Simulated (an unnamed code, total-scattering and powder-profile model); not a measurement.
# Reading a pair distribution function

The sample is crystalline Cu3HgS4. G(r) = 4πr[ρ(r) − ρ₀] is calculated in real space: each pair gives a Gaussian of variance (Ui + Uj)(1 − δ₂/r² + Qbroad²r²) and weight bi bj/⟨b⟩², damped by exp(−(Qdamp r)²/2) and cut at Qmax. Settings: neutron weights, Uiso Hg 0.0037, Cu 0.0049, S 0.0056 Å², Qmax 40 Å⁻¹, Qdamp 0.01 Å⁻¹, Qbroad 0.02 Å⁻¹, δ₂ 1 Å², r up to 10.0 Å.

| r (Å) | G (Å⁻²) |
| --- | --- |
| 1.00 | -0.64 |
| 1.20 | -0.77 |
| 1.40 | -0.90 |
| 1.60 | -1.02 |
| 1.80 | -1.15 |
| 2.00 | -1.25 |
| 2.20 | 0.87 |
| 2.40 | 0.97 |
| 2.60 | -0.46 |
| 2.80 | -1.78 |
| 3.00 | -1.92 |
| 3.20 | -2.04 |
| 3.40 | -1.94 |
| 3.60 | 0.20 |
| 3.80 | 10.35 |
| 4.00 | 1.30 |
| 4.20 | -1.65 |
| 4.40 | 1.88 |
| 4.60 | 1.19 |
| 4.80 | -2.82 |
| 5.00 | -3.13 |
| 5.20 | -2.06 |
| 5.40 | 1.03 |
| 5.60 | -1.50 |
| 5.80 | 0.02 |
| 6.00 | -1.54 |
| 6.20 | -3.35 |
| 6.40 | -1.30 |
| 6.60 | 12.36 |
| 6.80 | 1.01 |
| 7.00 | -0.09 |
| 7.20 | -2.54 |
| 7.40 | -4.07 |
| 7.60 | 3.69 |
| 7.80 | -0.17 |
| 8.00 | -0.13 |
| 8.20 | -2.35 |
| 8.40 | 0.52 |
| 8.60 | 6.04 |
| 8.80 | -1.95 |
| 9.00 | -4.18 |
| 9.20 | -3.70 |
| 9.40 | -1.81 |
| 9.60 | -1.26 |
| 9.80 | -2.29 |
| 10.00 | 8.95 |

**Question.** Assign the peaks at low r and give the coordination.

| maximum (Å) | G (Å⁻²) | heaviest pairs near it |
| --- | --- | --- |
| 2.29 | 2.1 | Cu–S 2.261 to 2.311 Å, 4 per Cu on average |
| 3.82 | 10.5 | Hg–Cu 3.726 to 3.895 Å, 10 per Hg on average; Cu–Cu 3.746 to 3.874 Å, 8 per Cu on average; Hg–Hg 3.811 Å, 2 per Hg on average |

Weights bi bj/⟨b⟩² an atom pair: Hg–Hg 4.62, Hg–Cu 2.81, Hg–S 1.04, Cu–Cu 1.71, Cu–S 0.63, S–S 0.23.

Further pairs under 3.3 Å, not among the heaviest above: Hg–S 2.503 Å, 2 per Hg; Hg–S 2.530 Å, 2 per Hg.

Below the shortest distance G follows −4πρ₀r with ρ₀ = 0.0509 Å⁻³, a slope of -0.639 Å⁻³. The cut at Qmax adds ripples of period 2π/Qmax = 0.16 Å.

The structure:

Space group Amm2 (no. 38), a = 3.8108 Å, b = 7.6913 Å, c = 10.7275 Å.

| site | atom | x | y | z |
| --- | --- | --- | --- | --- |
| 2a | Hg | 0 | 1/2 | 0.0093 |
| 4e | Cu | 1/2 | 0.2569 | 0.2516 |
| 2a | Cu | 0 | 1/2 | 0.4968 |
| 2b | S | 1/2 | 1/2 | 0.3748 |
| 4d | S | 0 | 0.7722 | 0.1373 |
| 2b | S | 1/2 | 1/2 | 0.8541 |

A made-up structure: cell and coordinates come from a PBE relaxation of a made-up starting structure.

Cost of the run (unnamed code, cell relaxation, PBE, spin-polarised, Cu3HgS4, 8 atoms, k-mesh 7×4×4, cutoff 420 eV): 2.7 min of wall time on 4 threads of Arm Neoverse V1, shared host.

[A formula made up here can match a known compound.]
